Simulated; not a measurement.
# Te2W monolayer (2H) under biaxial strain in the plane of the sheet, part 3 of 3

Aim: how do the optical modes of Te2W monolayer (2H) shift and split under this strain?

DFT PBEsol, scalar-relativistic, plane waves, PAW; PAW set soft_1.

So far, highest optical mode at the zone centre (no LO-TO term) (cm⁻¹): step 4 (modes at rest) 247; step 6 (strain 5 %) 236.

## Step 7: Relaxation of a member: biaxial strain of -3 % in the plane of the sheet

The cell takes a biaxial strain of -3 % in the plane of the sheet. The cell is held, and the atoms relax in it.

Input file input.yaml:

```yaml
crystal:
  lattice:
    - [3.3904037455, 0.0, 0.0]
    - [-1.6952018727, 2.9361757727, 0.0]
    - [0.0, 0.0, 31.0]
  atoms:
    - { symbol: W, position: [0.3333333333, 0.6666666667, 0.3225806452] }
    - { symbol: Te, position: [0.6666666667, 0.3333333333, 0.3819365766] }
    - { symbol: Te, position: [0.6666666667, 0.3333333333, 0.2632247138] }
  periodic: [true, true, false]
kpoints:
  mp_grid: { grid: [9, 9, 1] }
hamiltonian:
  xc: pbesol
  pseudopotentials: { kind: paw, paw: { folder: soft_1 }, xc_functional: pbe }
scf:
  occupations: { method: gaussian, width: 0.02 }
output:
  forces: true
  stress: true
  eigenvalues: true
relax:
  adjacent_minimum: "off"
  f_tol: 0.001
  max_steps: 60
```

The run is started by

```console
dft run input.yaml --threads 4 --pin off --max-ram 16384MiB --backend cpu --events-out ev --progress --plain --runs-dir out
```

Numbers of over 12 decimals in the logs are rounded to 6 here.

The program printed:

```text
[...]
Crystal: 3 atoms, lattice volume = 308.599 Å³
Basis set: ecut = 420 eV, 6043 PW (Γ), exchange–correlation on 48×48×432 points (8 copies of the dense FFT grid, shifted against one another)
Bands: 28, of which v1, the nominal top of the filled ones, is band 23 counted from 1 (22 counted from 0)
Symmetry: 12 space group operations
[...]
--- Relaxed structure (5 steps of the walk, 4 accepted, 0 SCFs on fresh bases) ---
  F+E_penalty+E_count = -24060.89876767 eV   max|allowed force component| = 2.128e-4 eV/Å
  cell:  # Å, volume = 308.5995 Å³
    - [3.390404, -2.8867549295930016e-11, 0.0]
    - [-1.695202, 2.936176, 0.0]
    - [0.0, 0.0, 31.0]
  atoms:
    - { symbol: W, position: [0.333333, 0.666667, 0.3225806452] }
    - { symbol: Te, position: [0.666667, 0.333333, 0.382422] }
    - { symbol: Te, position: [0.666667, 0.333333, 0.262740] }
[key lines of the parts left out:]
SCF converged after 3 iterations
Free energy (F): -24060.898768 eV
Fermi energy:    -4.008960 eV
P = ½ c Tr σ = 3.8755 N/m
```

The job ended after 15 s (4 threads of Arm Neoverse V2, shared host; peak memory 0.61 GiB).

Relaxation path:

```csv
step,energy less that of the first step (eV),largest force component (eV/Å)
1,0.0000,0.2320
2,0.0264,0.6452
3,-0.0035,0.0113
4,-0.0035,0.0002
5,-0.0035,0.0002
```

Relaxation step 2 was tried and not accepted.

The run keeps the 12 symmetry operations that it works with, so distortions that break them were not tested.

The atoms that moved most (Å):

```csv
atom,dx,dy,dz,length
Te3,0.000,0.000,-0.015,0.015
Te2,0.000,0.000,0.015,0.015
```

Final coordinates:

```xyz
3
Lattice="3.3904 0.0000 0.0000 -1.6952 2.9362 0.0000 0.0000 0.0000 31.0000" Properties=species:S:1:pos:R:3
W     0.0000    1.9575   10.0000
Te    1.6952    0.9787   11.8551
Te    1.6952    0.9787    8.1449
```

This step gave:

| Item | Value |
| --- | --- |
| gap on the k-mesh | 1.292 eV |
| area per atom | 3.318 Å² |

The largest force component left is 0.21 meV/Å.

## Step 8: Zone-centre modes of the member: biaxial strain of -3 % in the plane of the sheet

The zone-centre modes follow for biaxial strain of -3 % in the plane of the sheet.

input.yaml, the sections that differ from step 7:

```yaml
crystal:
  lattice:
    - [3.3904037455, 0.0, 0.0]
    - [-1.6952018727, 2.9361757727, 0.0]
    - [0.0, 0.0, 31.0]
  atoms:
    - { symbol: W, position: [0.3333333333, 0.6666666667, 0.3225806452] }
    - { symbol: Te, position: [0.6666666667, 0.3333333333, 0.3824216875] }
    - { symbol: Te, position: [0.6666666667, 0.3333333333, 0.2627396029] }
  periodic: [true, true, false]
scf:
  occupations: { method: fixed }
output:
  eigenvalues: true
phonons:
  method: dfpt
# kpoints, hamiltonian: as in step 7
# relax: removed
```

The program printed:

```text
[...]
Crystal: 3 atoms, lattice volume = 308.599 Å³
Basis set: ecut = 420 eV, 6043 PW (Γ), exchange–correlation on 48×48×432 points (8 copies of the dense FFT grid, shifted against one another)
Bands: 28, of which v1, the nominal top of the filled ones, is band 23 counted from 1 (22 counted from 0)
Symmetry: 12 space group operations
[...]
k-point 24: bands = [... 19 lower, -7.9005, -7.2796, -6.2130, -5.0464, -3.3123, -2.3507, -2.1579, -0.6136, ... 1 higher]
  ° read free of the cell's end (the report's vacuum.weakly_bound_levels)
[...]
ASR residual: 1.962e-4 → 0.000e0 eV/Å²; symmetrization residual: 2.629e-5 eV/Å²
[...]
ASR residual per site (eV/Å²): 1.96e-4 5.42e-5 4.37e-5
  Γ frequencies (cm⁻¹): 0.00 0.00 0.00 122.19 122.19 179.58 199.05 199.05 250.81
[...]
[key lines of the parts left out:]
SCF converged after 11 iterations
Free energy (F): -24060.898768 eV
Fermi energy:    -4.654802 eV
```

Elapsed: 45 s, on 4 threads; peak memory 1.1 GiB.

Numbers from this step:

```yaml
sum_rule_residual_before_enforcement: 1.96e-4 eV/Å²
highest_optical_mode_at_the_zone_centre_no_lo_to_term: 250.8 cm⁻¹
lowest_optical_zone_centre_mode: 122.2 cm⁻¹
```

Without the LO-TO term. Patterns of degenerate modes are one choice out of their space. The modes at Γ (shares of kinetic energy by element, %):

```csv
mode,frequency (cm⁻¹),symmetry,W %,Te %
1,0.0,acoustic,42,58
2,0.0,acoustic,42,58
3,0.0,acoustic,42,58
4,122.2,E'',0,100
5,122.2,E'',0,100
6,179.6,A1',0,100
7,199.1,E',58,42
8,199.1,E',58,42
9,250.8,A2'',58,42
```

The lowest optical mode is real, 122 cm⁻¹, and the highest lies at 250.8 cm⁻¹.

## Step 9: The series together

The members are set side by side, also those not shown above.

Energies are extrapolated to zero smearing, and E0 is that at rest; the cell is clamped and the atoms are relaxed. State of the crystal along the series:

```csv
strain (%),E - E0 (meV/atom),gap on mesh (eV)
-3,23.94,1.292
-2,10.38,1.33
-1,2.54,1.332
0,0,1.206
1,2.429,1.091
2,9.522,0.9871
3,21.02,0.8942
4,36.69,0.8123
5,56.33,0.741
```

Optical modes are counted from below at rest and tracked from member to member by their patterns, and modes that stay within 0.3 cm⁻¹ of each other stand once; labels, where given, are those at rest; the cell is clamped and the atoms are relaxed. Optical modes along the series:

```csv
strain (%),optical mode 1 E'' (cm⁻¹),optical mode 2 A1' (cm⁻¹),optical mode 3 E' (cm⁻¹),optical mode 4 A2'' (cm⁻¹)
-3,122.2,179.6,199.1,250.8
-2,122.3,179.3,199.1,249.9
-1,122.3,179.1,198.9,248.7
0,122,178.9,198.3,247.3
1,121.7,178.7,197.3,245.7
2,121.1,178.5,196.1,243.8
3,120.4,178.3,194.5,241.6
4,119.5,178.1,192.6,239.1
5,118.5,177.9,190.4,236.4
```

Value and slope at zero strain of a cubic (a lower polynomial where under five rows exist) through the rows within 2 % of rest. Slopes at rest:

```csv
mode,frequency (cm⁻¹),shift per percent of strain (cm⁻¹)
optical mode 1 E'',122,-0.29
optical mode 2 A1',178.9,-0.22
optical mode 3 E',198.3,-0.78
optical mode 4 A2'',247.3,-1.53
```

## Step 10: Outcome

- members: 9
- highest optical mode at the zone centre (no LO-TO term), at rest: 247.3 cm⁻¹
- optical mode 1 E'', shift per percent: -0.29 cm⁻¹
- optical mode 2 A1', shift per percent: -0.22 cm⁻¹
- optical mode 3 E', shift per percent: -0.78 cm⁻¹
- optical mode 4 A2'', shift per percent: -1.53 cm⁻¹

In words: Within 2 % of rest optical mode 1 E'' and optical mode 3 E' bend away from a straight line, so a single slope holds only near rest. The fastest shift in the table of slopes is -1.5 cm⁻¹ for each percent (optical mode 4 A2''). These are harmonic frequencies at zero temperature: anharmonic shifts, linewidths and thermal expansion are left out. Spin-orbit coupling is left out, which can matter for the heavy elements here. The starting cell was built on a prototype and not taken from a measurement. The PAW files were made for PBE; the program adapts parts of them to the functional of the run, but their partial waves stay those of PBE, an approximation that was not tested in this session. Only the zone centre was solved, so an instability at another wavevector cannot show here. In a sheet the LO-TO splitting vanishes at the zone centre, so no such term is missing here.

[Logs are printed without paths, hosts, clocks, repeated set-up lines and the standing remarks that a program may print on its own settings, such as how far it seeks lower states.]

[Hosts, paths, dates, database ids (printed as entryN), source tags and the programs' standing remarks are cut or masked in the printed files.]
